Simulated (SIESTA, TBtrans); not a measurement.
**Transport through 17 atomic layers of GaAs(001), As-terminated, between Ag(100) leads (relaxed at zero bias, lead layers held)**

Aim: how much does the transmission of 17 atomic layers of GaAs(001), As-terminated, between Ag(100) leads (relaxed at zero bias, lead layers held) hang on the level of theory, and what does each level cost? The current runs along the third cell vector; the first and last atoms are layers of the leads.

Method: PBE, numerical atomic orbitals (DZP), PseudoDojo norm-conserving files converted to PSML; other levels are named step by step, in the first sound run; inputs show where later runs differ, in SIESTA 5.4.2 and TBtrans 5.4.2.

## Step 1: Starting point

The cell holds 43 atoms: 26 Ag, 9 As and 8 Ga. Its edges and angles: a = 4.150 Å, b = 4.150 Å, c = 50.989 Å, α = 90.0°, β = 90.0°, γ = 90.0°. Regions: left electrode layer, 8 atoms (8 Ag); scattering region, 27 atoms (10 Ag, 9 As and 8 Ga); right electrode layer, 8 atoms (8 Ag). The structure's axis is c.

## Step 2: Relaxing the channel

The cell was put together by a script, and a conductance hangs on how the channel binds, so the channel relaxes first, in a cell of fixed length. The input lists the atoms that are held; the electrode layers are among them, since they must match the electrode run.

File RELAX.fdf:

```
SystemLabel RELAX
NumberOfAtoms 43
NumberOfSpecies 3
%block ChemicalSpeciesLabel
  1 47 Ag
  2 33 As
  3 31 Ga
%endblock ChemicalSpeciesLabel
LatticeConstant 1.0 Ang
%block LatticeVectors
  4.150000 0.000000 0.000000
  0.000000 4.150000 0.000000
  0.000000 0.000000 50.988907
%endblock LatticeVectors
AtomicCoordinatesFormat Ang
%block AtomicCoordinatesAndAtomicSpecies
  0.000000 0.000000 1.037500 1
  2.075000 2.075000 1.037500 1
  2.075000 0.000000 3.112500 1
  0.000000 2.075000 3.112500 1
  0.000000 0.000000 5.187500 1
  2.075000 2.075000 5.187500 1
  2.075000 0.000000 7.262500 1
  0.000000 2.075000 7.262500 1
  0.000000 0.000000 9.337500 1
  2.075000 2.075000 9.337500 1
  2.075000 0.000000 11.412500 1
  0.000000 2.075000 11.412500 1
  0.000000 0.000000 13.171129 2
  2.075000 0.000000 14.581857 3
  2.075000 2.075000 15.992585 2
  0.000000 2.075000 17.403313 3
  0.000000 0.000000 18.814041 2
  2.075000 0.000000 20.224769 3
  2.075000 2.075000 21.635497 2
  0.000000 2.075000 23.046225 3
  0.000000 0.000000 24.456953 2
  2.075000 0.000000 25.867682 3
  2.075000 2.075000 27.278410 2
  0.000000 2.075000 28.689138 3
  0.000000 0.000000 30.099866 2
  2.075000 0.000000 31.510594 3
  2.075000 2.075000 32.921322 2
  0.000000 2.075000 34.332050 3
  0.000000 0.000000 35.742778 2
  2.075000 0.000000 37.501407 1
  0.000000 2.075000 37.501407 1
  0.000000 0.000000 39.576407 1
  2.075000 2.075000 39.576407 1
  2.075000 0.000000 41.651407 1
  0.000000 2.075000 41.651407 1
  0.000000 0.000000 43.726407 1
  2.075000 2.075000 43.726407 1
  2.075000 0.000000 45.801407 1
  0.000000 2.075000 45.801407 1
  0.000000 0.000000 47.876407 1
  2.075000 2.075000 47.876407 1
  2.075000 0.000000 49.951407 1
  0.000000 2.075000 49.951407 1
%endblock AtomicCoordinatesAndAtomicSpecies
XC.Functional GGA
XC.Authors PBE
PAO.BasisSize DZP
PAO.EnergyShift 0.01 Ry
PAO.SplitNorm 0.15
Mesh.Cutoff 200 Ry
ElectronicTemperature 1200 K
Spin non-polarized
MaxSCFIterations 100
SCF.MustConverge false
SCF.DM.Tolerance 0.001
SCF.H.Tolerance 0.01 eV
SCF.Mixer.Method Pulay
SCF.Mixer.Weight 0.1
SCF.Mixer.History 8
WriteMullikenPop 1
%block kgrid.MonkhorstPack
  3 0 0 0.0
  0 3 0 0.0
  0 0 1 0.0
%endblock kgrid.MonkhorstPack
MD.TypeOfRun Broyden
MD.Steps 14
MD.MaxForceTol 0.1 eV/Ang
MD.MaxDispl 0.15 Ang
Geometry.Must.Converge false
WriteForces true
WriteMDXmol true
%block Geometry.Constraints
  atom [1 -- 8]
  atom [36 -- 43]
%endblock Geometry.Constraints
```

Launch:

```console
$ OMP_NUM_THREADS=1 mpirun -n 4 siesta RELAX.fdf > relax.out
```

What it wrote:

```text
[set-up: chosen lines alone; mixer, timer, moment and ruler lines and repeats of a warning are left out throughout]
                           *  WELCOME TO SIESTA  *
reinit: Reading from file RELAX.fdf
reinit: System Label: RELAX
Semicore shell(s) with  8 electrons included in the valence for Ag
Semicore shell(s) with 10 electrons included in the valence for As
Semicore shell(s) with 10 electrons included in the valence for Ga
%block PAO.Basis                 # Define Basis set
# WARNING: This information might be incomplete!
Ag                    5                    # Species label, number of l-shells
 n=4   0   1                         # n, l, Nzeta
   2.481
   1.000
 n=5   0   2                         # n, l, Nzeta
   6.899      5.057
   1.000      1.000
 n=4   1   1                         # n, l, Nzeta
   2.799
   1.000
 n=5   1   1                         # n, l, Nzeta
   6.899
   1.000
 n=4   2   2                         # n, l, Nzeta
   4.369      2.859
   1.000      1.000
As                    4                    # Species label, number of l-shells
 n=4   0   2                         # n, l, Nzeta
   4.878      3.442
   1.000      1.000
 n=4   1   2                         # n, l, Nzeta
   6.330      4.543
   1.000      1.000
 n=3   2   1                         # n, l, Nzeta
   2.547
   1.000
 n=4   2   1                         # n, l, Nzeta
   6.330
   1.000
Ga                    4                    # Species label, number of l-shells
 n=4   0   2                         # n, l, Nzeta
   5.761      4.135
   1.000      1.000
 n=4   1   2                         # n, l, Nzeta
   7.969      5.866
   1.000      1.000
 n=3   2   1                         # n, l, Nzeta
   3.094
   1.000
 n=4   2   1                         # n, l, Nzeta
   7.969
   1.000
%endblock PAO.Basis
siesta: System type = bulk
initatomlists: Number of atoms, orbitals, and projectors:     43   800   774
redata: Spin configuration                          = none
redata: Mesh Cutoff                                 =   200.0000 Ry
redata: Max. number of SCF Iter                     =      100
Total number of electrons:   733.000000
siesta: k-grid: Number of k-points = 5
  [ 1 -- 8 ]
  [ 36 -- 43 ]
                        Begin Broyden opt. move =      0
Attempting to read DM from file... Failed...
InitMesh: MESH = 36 x 36 x 450 = 583200
InitMesh: Mesh cutoff (required, used) =   200.000   207.975 Ry
[...]
iscf     Eharris(eV)        E_KS(eV)     FreeEng(eV)     dDmax    Ef(eV) dHmax(eV)
   scf:    1  -141217.163380  -148584.477539  -148585.565700  1.351204 -1.355662428.335062
   scf:    2  3421448.122386   999687.241221   999685.371185 85.771775 -4.286840**********
   scf:    3  -103011.380307  -150457.841959  -150458.845361 86.191598 -2.005105348.584658
   scf:    4  -152121.415544  -152197.315956  -152197.910417  0.428865 -2.306201 17.898682
   scf:    5  -152167.031125  -152199.194008  -152199.757759  0.200076 -2.373124 43.498467
   scf:    6  -152206.521004  -152222.182825  -152222.754929  0.035397 -2.379233 18.503178
   scf:    7  -152244.750361  -152239.787290  -152240.353673  0.246899 -2.514669 14.352263
   scf:    8  -152252.634430  -152248.184921  -152248.717918  0.154914 -2.614975 13.076375
   scf:    9  -152251.147009  -152250.282343  -152250.808402  0.082816 -2.681365  8.894164
   scf:   10  -152251.088256  -152250.895853  -152251.421717  0.024537 -2.709230  6.488791
   scf:   11  -152249.771268  -152251.311832  -152251.858841  0.036160 -2.847006  2.932420
   scf:   12  -152251.850769  -152251.791523  -152252.329260  0.025599 -2.830755  0.475018
[... 53 or more further cycles, with the geometry moves between them ...]
   scf:    2   574805.765598    89590.441206    89589.672561 48.099354 -2.383849**********
   scf:    3  -157430.691860  -152201.658738  -152202.084096 48.037534 -2.811031 50.597214
   scf:    4  -152169.571266  -152220.522441  -152220.979923  0.053545 -2.802951 41.113896
   scf:    5  -152251.282512  -152251.607703  -152252.123205  0.043579 -2.852274  3.896849
   scf:    6  -152251.895355  -152251.883694  -152252.409656  0.009079 -2.850754  1.561068
   scf:    7  -152251.968338  -152251.953761  -152252.482752  0.002967 -2.855798  0.742456
   scf:    8  -152251.957724  -152251.956251  -152252.485642  0.000558 -2.857392  0.646739
   scf:    9  -152251.961323  -152251.960570  -152252.491053  0.000816 -2.861787  0.364111
   scf:   10  -152251.963560  -152251.962548  -152252.493104  0.000443 -2.863374  0.166462
   scf:   11  -152251.962773  -152251.962878  -152252.493689  0.000595 -2.865202  0.019907
   scf:   12  -152251.962617  -152251.962763  -152252.493713  0.000466 -2.865400  0.043139
   scf:   13  -152251.962808  -152251.962797  -152252.493752  0.000263 -2.865541  0.008137
SCF Convergence by DM+H criterion
max |DM_out - DM_in|         :     0.0002627745
max |H_out - H_in|      (eV) :     0.0081372448
SCF cycle converged after 13 iterations
[...]
siesta: E_KS(eV) =          -152251.9628
[...]
Max    0.086875    constrained
[...]
outcoor: Relaxed atomic coordinates (Ang):
[...]
siesta: Final energy (eV):
siesta:  Band Struct. =  -21501.703013
siesta:       Kinetic =   69841.740099
siesta:       Hartree =  295359.268830
siesta:         Edftu =       0.000000
siesta:       Eso     =       0.000000
siesta:    Ext. field =       0.000000
siesta:         Exch. =  -25329.009010
siesta:         Corr. =   -1432.076548
siesta:     Bulk bias =       0.000000
siesta:   Exch.-corr. =  -26761.085557
siesta:  Ion-electron = -661482.095166
siesta:       Ion-ion =  170790.208997
siesta:       Ekinion =       0.000000
siesta: D3 dispersion =       0.000000
siesta:         Total = -152251.962797
siesta:         Fermi =      -2.865541
[...]
WARNING: BASIS_ENTHALPY and BASIS_HARRIS_ENTHALPY files are deprecated. They will be removed in future releases.
[...]
Job completed
Job completed
```

Elapsed: 6.7 min, on 4 MPI ranks of Intel Xeon Platinum 8375C at 2.90GHz (Ice Lake), shared host; peak memory 1.2 GiB.

Relaxation path:

| step | energy less that of the first step (eV) |
| --- | --- |
| 1 | 0.0000 |
| 2 | -0.0228 |
| 3 | -0.1214 |
| 4 | -0.1368 |

The atoms that moved most (Å):

| atom | dx | dy | dz | length |
| --- | --- | --- | --- | --- |
| Ag31 | 0.000 | 0.000 | 0.152 | 0.152 |
| Ag11 | 0.000 | 0.000 | -0.149 | 0.149 |
| Ag12 | 0.000 | 0.000 | 0.092 | 0.092 |
| Ag30 | 0.000 | 0.000 | -0.089 | 0.089 |
| Ga14 | 0.000 | 0.000 | 0.055 | 0.055 |
| Ga28 | 0.000 | 0.000 | -0.053 | 0.053 |
| As15 | 0.000 | 0.000 | 0.033 | 0.033 |
| Ag33 | 0.000 | 0.000 | 0.033 | 0.033 |

Numbers from this step:

- free energy: -152252.4938 eV
- Fermi energy: -2.866 eV
- orbitals: 800
- largest force component on a free atom: 0.08687 eV/Å
- geometry steps: 5

The path lists 4 of the run's 5 geometries; the energy of the last one is missing from the table. From the first geometry to the last the energy changes by -0.156 eV.

## Step 3: Bulk run of the lead

This step: PBE, numerical atomic orbitals (DZP), PseudoDojo norm-conserving files converted to PSML; periodic bulk run (SIESTA 5.4.2).

System of this step: principal layer of the lead. The cell holds 8 atoms: 8 Ag. Cell: a = 4.150 Å, b = 4.150 Å, c = 8.300 Å, α = 90.0°, β = 90.0°, γ = 90.0°. The structure's axis is c.

The half-infinite leads enter through self-energies, which come from the Hamiltonian of one bulk principal layer. This run also gives the lead's Fermi level, to which the junction is matched.

File ELEC.fdf:

```
SystemLabel ELEC
NumberOfAtoms 8
NumberOfSpecies 3
%block ChemicalSpeciesLabel
  1 47 Ag
  2 33 As
  3 31 Ga
%endblock ChemicalSpeciesLabel
LatticeConstant 1.0 Ang
%block LatticeVectors
  4.150000 0.000000 0.000000
  0.000000 4.150000 0.000000
  0.000000 0.000000 8.300000
%endblock LatticeVectors
AtomicCoordinatesFormat Ang
%block AtomicCoordinatesAndAtomicSpecies
  0.000000 0.000000 1.037500 1
  2.075000 2.075000 1.037500 1
  2.075000 0.000000 3.112500 1
  0.000000 2.075000 3.112500 1
  0.000000 0.000000 5.187500 1
  2.075000 2.075000 5.187500 1
  2.075000 0.000000 7.262500 1
  0.000000 2.075000 7.262500 1
%endblock AtomicCoordinatesAndAtomicSpecies
XC.Functional GGA
XC.Authors PBE
PAO.BasisSize DZP
PAO.EnergyShift 0.01 Ry
PAO.SplitNorm 0.15
Mesh.Cutoff 300 Ry
ElectronicTemperature 300 K
Spin non-polarized
MaxSCFIterations 200
SCF.MustConverge true
SCF.DM.Tolerance 0.0001
SCF.H.Tolerance 0.001 eV
SCF.Mixer.Method Pulay
SCF.Mixer.Weight 0.05
SCF.Mixer.History 10
WriteMullikenPop 1
%block kgrid.MonkhorstPack
  6 0 0 0.0
  0 6 0 0.0
  0 0 12 0.0
%endblock kgrid.MonkhorstPack
Diag.ParallelOverK true
TS.HS.Save true
TS.DE.Save true
```

Launch:

```console
$ OMP_NUM_THREADS=1 mpirun -n 4 siesta ELEC.fdf > periodic.lead.out
```

What it wrote:

```text
[set-up: chosen lines alone; mixer, timer, moment and ruler lines and repeats of a warning are left out throughout]
                           *  WELCOME TO SIESTA  *
reinit: Reading from file ELEC.fdf
reinit: System Label: ELEC
Semicore shell(s) with  8 electrons included in the valence for Ag
Semicore shell(s) with 10 electrons included in the valence for As
Semicore shell(s) with 10 electrons included in the valence for Ga
%block PAO.Basis                 # Define Basis set
# WARNING: This information might be incomplete!
Ag                    5                    # Species label, number of l-shells
 n=4   0   1                         # n, l, Nzeta
   2.481
   1.000
 n=5   0   2                         # n, l, Nzeta
   6.899      5.057
   1.000      1.000
 n=4   1   1                         # n, l, Nzeta
   2.799
   1.000
 n=5   1   1                         # n, l, Nzeta
   6.899
   1.000
 n=4   2   2                         # n, l, Nzeta
   4.369      2.859
   1.000      1.000
As                    4                    # Species label, number of l-shells
 n=4   0   2                         # n, l, Nzeta
   4.878      3.442
   1.000      1.000
 n=4   1   2                         # n, l, Nzeta
   6.330      4.543
   1.000      1.000
 n=3   2   1                         # n, l, Nzeta
   2.547
   1.000
 n=4   2   1                         # n, l, Nzeta
   6.330
   1.000
Ga                    4                    # Species label, number of l-shells
 n=4   0   2                         # n, l, Nzeta
   5.761      4.135
   1.000      1.000
 n=4   1   2                         # n, l, Nzeta
   7.969      5.866
   1.000      1.000
 n=3   2   1                         # n, l, Nzeta
   3.094
   1.000
 n=4   2   1                         # n, l, Nzeta
   7.969
   1.000
%endblock PAO.Basis
siesta: System type = bulk
initatomlists: Number of atoms, orbitals, and projectors:      8   152   144
redata: Spin configuration                          = none
redata: Mesh Cutoff                                 =   300.0000 Ry
redata: Max. number of SCF Iter                     =      200
Total number of electrons:   152.000000
siesta: k-grid: Number of k-points = 240
Attempting to read DM from file... Failed...
InitMesh: MESH = 48 x 48 x 90 = 207360
InitMesh: Mesh cutoff (required, used) =   300.000   324.961 Ry
[...]
iscf     Eharris(eV)        E_KS(eV)     FreeEng(eV)     dDmax    Ef(eV) dHmax(eV)
   scf:    1   -33626.765967   -33702.367966   -33702.377704  1.337438 -0.231572 13.179161
   scf:    2   -33720.193649   -33711.501987   -33711.512047  0.179377 -0.526206 11.363731
   scf:    3   -33748.043763   -33737.054961   -33737.061456  0.850529 -1.933627  0.555335
   scf:    4   -33736.408121   -33736.864621   -33736.870431  0.087527 -2.103785  1.002022
   scf:    5   -33737.217442   -33737.090571   -33737.097038  0.108393 -2.141066  0.178286
   scf:    6   -33737.091819   -33737.094392   -33737.100809  0.011917 -2.100508  0.074583
   scf:    7   -33737.095800   -33737.095523   -33737.101974  0.007305 -2.106330  0.007786
mix: Pulay -- inversion failed, > SVD [rank/size] 3 / 6
   scf:    8   -33737.095525   -33737.095524   -33737.101975  0.000057 -2.106058  0.007202
   scf:    9   -33737.095533   -33737.095528   -33737.101979  0.000145 -2.106015  0.005878
   scf:   10   -33737.095534   -33737.095531   -33737.101982  0.000119 -2.105980  0.004802
   scf:   11   -33737.095536   -33737.095534   -33737.101984  0.000097 -2.105953  0.003923
   scf:   12   -33737.095537   -33737.095535   -33737.101985  0.000100 -2.105977  0.003268
   scf:   13   -33737.095541   -33737.095539   -33737.101987  0.000335 -2.105829  0.000022
   scf:   14   -33737.095539   -33737.095539   -33737.101987  0.000000 -2.105829  0.000021
SCF Convergence by DM+H criterion
max |DM_out - DM_in|         :     0.0000002941
max |H_out - H_in|      (eV) :     0.0000211428
SCF cycle converged after 14 iterations
[...]
siesta: E_KS(eV) =           -33737.0955
[...]
Max    0.000479    constrained
[...]
siesta: Final energy (eV):
siesta:  Band Struct. =   -4818.943454
siesta:       Kinetic =   11528.622797
siesta:       Hartree =    7948.866836
siesta:         Edftu =       0.000000
siesta:       Eso     =       0.000000
siesta:    Ext. field =       0.000000
siesta:         Exch. =   -4763.548441
siesta:         Corr. =    -275.729129
siesta:     Bulk bias =       0.000000
siesta:   Exch.-corr. =   -5039.277570
siesta:  Ion-electron =  -28027.602796
siesta:       Ion-ion =  -20147.704806
siesta:       Ekinion =       0.000000
siesta: D3 dispersion =       0.000000
siesta:         Total =  -33737.095539
siesta:         Fermi =      -2.105829
[...]
WARNING: BASIS_ENTHALPY and BASIS_HARRIS_ENTHALPY files are deprecated. They will be removed in future releases.
[...]
Mulliken Atomic Populations:
Atom #   charge [q] valence [e]  Species
     1    -0.000000   19.000000  Ag
     2     0.000000   19.000000  Ag
     3    -0.000000   19.000000  Ag
     4     0.000000   19.000000  Ag
     5    -0.000000   19.000000  Ag
     6     0.000000   19.000000  Ag
     7    -0.000000   19.000000  Ag
     8     0.000000   19.000000  Ag
--------------------
 Total     0.000000
[...]
Job completed
Job completed
```

It took 40 s on 4 MPI ranks; peak memory 0.86 GiB.

Numbers from this step:

```yaml
free_energy: -33737.1020 eV
fermi_energy: -2.106 eV
orbitals: 152
largest_coupling_past_the_next_principal_layer: 0 eV
```

SIESTA lists orbital radii in bohr. The longest on the lead's atoms, 6.90 bohr, is 3.65 Å, so two such orbitals overlap up to 7.30 Å; the nearest atoms of layers two apart are 10.58 Å apart. The projectors of the pseudopotentials let the Hamiltonian reach a little farther than the overlap.

A principal layer may touch only the next one. The stored Hamiltonian has no element past the next layer.

(Continued in part 2 of 3.)

[Logs are printed without paths, hosts, clocks, repeated set-up lines and the standing remarks that a program may print on its own settings, such as how far it seeks lower states.]

[Hosts, paths, dates, database ids (printed as entryN), source tags and the programs' standing remarks are cut or masked in the printed files.]

[The hand estimate by Mott's formula is printed only where it lies within 25 % of the full integral.]
